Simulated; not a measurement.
# Which metal contacts honeycomb GaN? The Schottky-Mott estimate

If a metal and one layer of honeycomb GaN lined up by their vacuum levels alone, the barrier for electrons would be the work function less the affinity, and that for holes the ionisation energy less the work function. What does that give for common contact metals?

**Method.** Plane waves with PAW datasets (the program's set soft_2), PBE. Layers: cell and atoms relaxed with a dispersion term, band edges read against the vacuum level. Here the gap is 2.18 eV, the ionisation energy 5.29 eV and the affinity 3.11 eV. Metals: relaxed slabs of 7 layers at the tabulated experimental lattice constant, Fermi-Dirac smearing of 0.1 eV, Ni with spin. Labels allow 0.1 eV either way.

The runs side by side:

```tsv
metal	work function (eV)	barrier for electrons (eV)	barrier for holes (eV)	by the rule
Sc(0001)	3.59	0.48	1.70	favours electrons
Al(111)	4.03	0.92	1.26	favours electrons
Hf(0001)	4.33	1.22	0.96	favours holes
Ti(0001)	4.37	1.26	0.92	favours holes
Ag(111)	4.49	1.38	0.80	favours holes
Mo(110)	4.56	1.45	0.73	favours holes
Cu(111)	4.82	1.71	0.47	favours holes
W(110)	4.84	1.73	0.45	favours holes
Ru(0001)	5.01	1.90	0.28	favours holes
Ni(111)	5.06	1.95	0.23	favours holes
Pd(111)	5.24	2.13	0.05	at the valence edge
Au(111)	5.27	2.16	0.02	at the valence edge
Pt(111)	5.71	2.60	−0.42	no barrier for holes
```

**Answer.** By the rule the Fermi level lies over the conduction edge for 0, inside the gap for 12 and under the valence edge for 1 of the 13 metals. The middle of the gap lies 4.20 eV under the vacuum level: metals with a smaller work function favour electrons, those with a larger one holes. Worked for Cu(111): 4.82 − 3.11 = 1.71 eV and 5.29 − 4.82 = 0.47 eV, which add up to the gap, 2.18 eV.

**Limits.** This is the limit without any interaction. A real contact lowers the metal's work function by compressing its electron tail, moves charge and can pin the Fermi level, so barriers at bonded contacts depend far less on the metal; van der Waals contacts come nearer to the rule. The layer is built from a prototype, and its stability was not tested. PBE gaps usually lie under quasiparticle gaps, which makes the two barriers together too small, and a missing barrier can be an artefact of that. Spin-orbit coupling is left out. The table is a selection: not every member that was run is listed.

Wall times in the study that this comes from, which may hold more runs than are used here, on shared hosts:

| run | level | formula | atoms | k-mesh | cutoff | hardware | runs | wall time |
| --- | --- | --- | --- | --- | --- | --- | --- | --- |
| cell relaxation | PBE-D3(BJ) | GaN | 2 | 12×12×1 | 420 eV | 2 threads of Arm Neoverse V2 | 1 | 11 s |
| SCF, bands and DOS | PBE-D3(BJ) | GaN | 2 | 18×18×1 | 420 eV | 2 threads of Arm Neoverse V2 | 1 | 5.6 s |
| SCF and bands | PBE-D3(BJ) | GaN | 2 | 18×18×1 | 420 eV | 2 threads of Arm Neoverse V2 | 2 | 6.2 s each |
| SCF | PBE | Sc | 7 | 14×14×1 | 420 eV to 1350 eV | 2 threads of Intel Xeon 6975P-C (Granite Rapids) | 3 | 40 s to 3.2 min each |
| SCF | LDA | Sc | 7 | 14×14×1 | 420 eV to 1061.2 eV | 2 threads of Intel Xeon 6975P-C (Granite Rapids) | 2 | 42 s to 3.1 min each |
| SCF | PBEsol | Sc | 7 | 14×14×1 | 420 eV | 2 threads of Intel Xeon 6975P-C (Granite Rapids) | 1 | 42 s |
| SCF | RPBE | Sc | 7 | 14×14×1 | 420 eV | 2 threads of Intel Xeon 6975P-C (Granite Rapids) | 1 | 43 s |
| SCF | r2SCAN | Sc | 7 | 14×14×1 | 500 eV | 2 threads of Intel Xeon 6975P-C (Granite Rapids) | 1 | 67 s |
| relaxation of atoms | PBE | Sc | 7 | 14×14×1 | 420 eV | 2 threads of Intel Xeon 6975P-C (Granite Rapids) | 1 | 50 s |
| SCF | PBE | Al | 7 | 16×16×1 | 420 eV to 570 eV | 2 threads of Arm Neoverse V2 | 3 | 8.6 to 12 s each |
| SCF | LDA | Al | 7 | 16×16×1 | 420 eV to 598.7 eV | 2 threads of Arm Neoverse V2 | 2 | 8.1 to 12 s each |
| SCF | PBEsol | Al | 7 | 16×16×1 | 420 eV | 2 threads of Arm Neoverse V2 | 1 | 7.6 s |
| SCF | RPBE | Al | 7 | 16×16×1 | 420 eV | 2 threads of Arm Neoverse V2 | 1 | 7.6 s |
| SCF | r2SCAN | Al | 7 | 16×16×1 | 500 eV | 2 threads of Arm Neoverse V2 | 1 | 16 s |
| relaxation of atoms | PBE | Al | 7 | 16×16×1 | 420 eV | 2 threads of Arm Neoverse V2 | 1 | 13 s |
| SCF | PBE | Hf | 7 | 15×15×1 | 420 eV to 1230 eV | 4 threads of Intel Xeon 6975P-C (Granite Rapids) | 3 | 51 s to 2.9 min each |
| SCF | LDA | Hf | 7 | 15×15×1 | 420 eV to 789.1 eV | 4 threads of Intel Xeon 6975P-C (Granite Rapids) | 2 | 45 to 48 s each |
| SCF | PBEsol | Hf | 7 | 15×15×1 | 420 eV | 4 threads of Intel Xeon 6975P-C (Granite Rapids) | 1 | 49 s |
| SCF | RPBE | Hf | 7 | 15×15×1 | 420 eV | 4 threads of Intel Xeon 6975P-C (Granite Rapids) | 1 | 49 s |
| SCF | r2SCAN | Hf | 7 | 15×15×1 | 500 eV | 4 threads of Intel Xeon 6975P-C (Granite Rapids) | 1 | 85 s |
| relaxation of atoms | PBE | Hf | 7 | 15×15×1 | 420 eV | 4 threads of Intel Xeon 6975P-C (Granite Rapids) | 1 | 2.8 min |
| SCF | PBE, spin-orbit | Hf | 7 | 15×15×1 | 420 eV | 4 threads of Intel Xeon 6975P-C (Granite Rapids) | 1 | 5.3 min |
| SCF | PBE | Ti | 7 | 16×16×1 | 420 eV to 1230 eV | 2 threads of Arm Neoverse N1 | 3 | 63 s to 7.6 min each |
| SCF | LDA | Ti | 7 | 16×16×1 | 420 eV to 1142.9 eV | 2 threads of Arm Neoverse N1 | 2 | 63 s to 6.5 min each |
| SCF | PBEsol | Ti | 7 | 16×16×1 | 420 eV | 2 threads of Arm Neoverse N1 | 1 | 62 s |
| SCF | RPBE | Ti | 7 | 16×16×1 | 420 eV | 2 threads of Arm Neoverse N1 | 1 | 60 s |
| SCF | r2SCAN | Ti | 7 | 16×16×1 | 500 eV | 2 threads of Arm Neoverse N1 | 1 | 2.1 min |
| relaxation of atoms | PBE | Ti | 7 | 16×16×1 | 420 eV | 2 threads of Arm Neoverse N1 | 1 | 3.1 min |
| SCF | PBE | various | 7 | 16×16×1 to 18×18×1 | 420 eV to 1800 eV | 4 threads of Arm Neoverse N1 | 24 | 37 s to 23 min each |
| SCF | LDA | various | 7 | 16×16×1 to 18×18×1 | 420 eV to 1251.7 eV | 4 threads of Arm Neoverse N1 | 16 | 36 s to 5.9 min each |
| SCF | PBEsol | various | 7 | 16×16×1 to 18×18×1 | 420 eV | 4 threads of Arm Neoverse N1 | 8 | 37 s to 1.7 min each |
| SCF | RPBE | various | 7 | 16×16×1 to 18×18×1 | 420 eV | 4 threads of Arm Neoverse N1 | 8 | 36 s to 1.7 min each |
| SCF | r2SCAN | various | 7 | 16×16×1 to 18×18×1 | 500 eV | 4 threads of Arm Neoverse N1 | 8 | 73 s to 3.1 min each |
| relaxation of atoms | PBE | various | 7 | 16×16×1 to 18×18×1 | 420 eV | 4 threads of Arm Neoverse N1 | 8 | 82 s to 4.4 min each |
| SCF | PBE, spin-orbit | various | 7 | 16×16×1 to 17×17×1 | 420 eV | 4 threads of Arm Neoverse N1 | 7 | 4.8 to 13 min each |
| SCF | PBE, spin-polarised | Ni | 7 | 19×19×1 | 420 eV to 1400 eV | 4 threads of Arm Neoverse N1 | 2 | 2.9 to 15 min each |
| SCF | LDA, spin-polarised | Ni | 7 | 19×19×1 | 420 eV to 1333.4 eV | 4 threads of Arm Neoverse N1 | 2 | 3.7 to 14 min each |
| SCF | PBEsol, spin-polarised | Ni | 7 | 19×19×1 | 420 eV | 4 threads of Arm Neoverse N1 | 1 | 2.9 min |
| SCF | RPBE, spin-polarised | Ni | 7 | 19×19×1 | 420 eV | 4 threads of Arm Neoverse N1 | 1 | 2.8 min |
| SCF | r2SCAN, spin-polarised | Ni | 7 | 19×19×1 | 500 eV | 4 threads of Arm Neoverse N1 | 1 | 34 min |
| relaxation of atoms | PBE, spin-polarised | Ni | 7 | 19×19×1 | 420 eV | 4 threads of Arm Neoverse N1 | 1 | 4.9 min |

[Logs are printed without paths, hosts, clocks, repeated set-up lines and the standing remarks that a program may print on its own settings, such as how far it seeks lower states.]
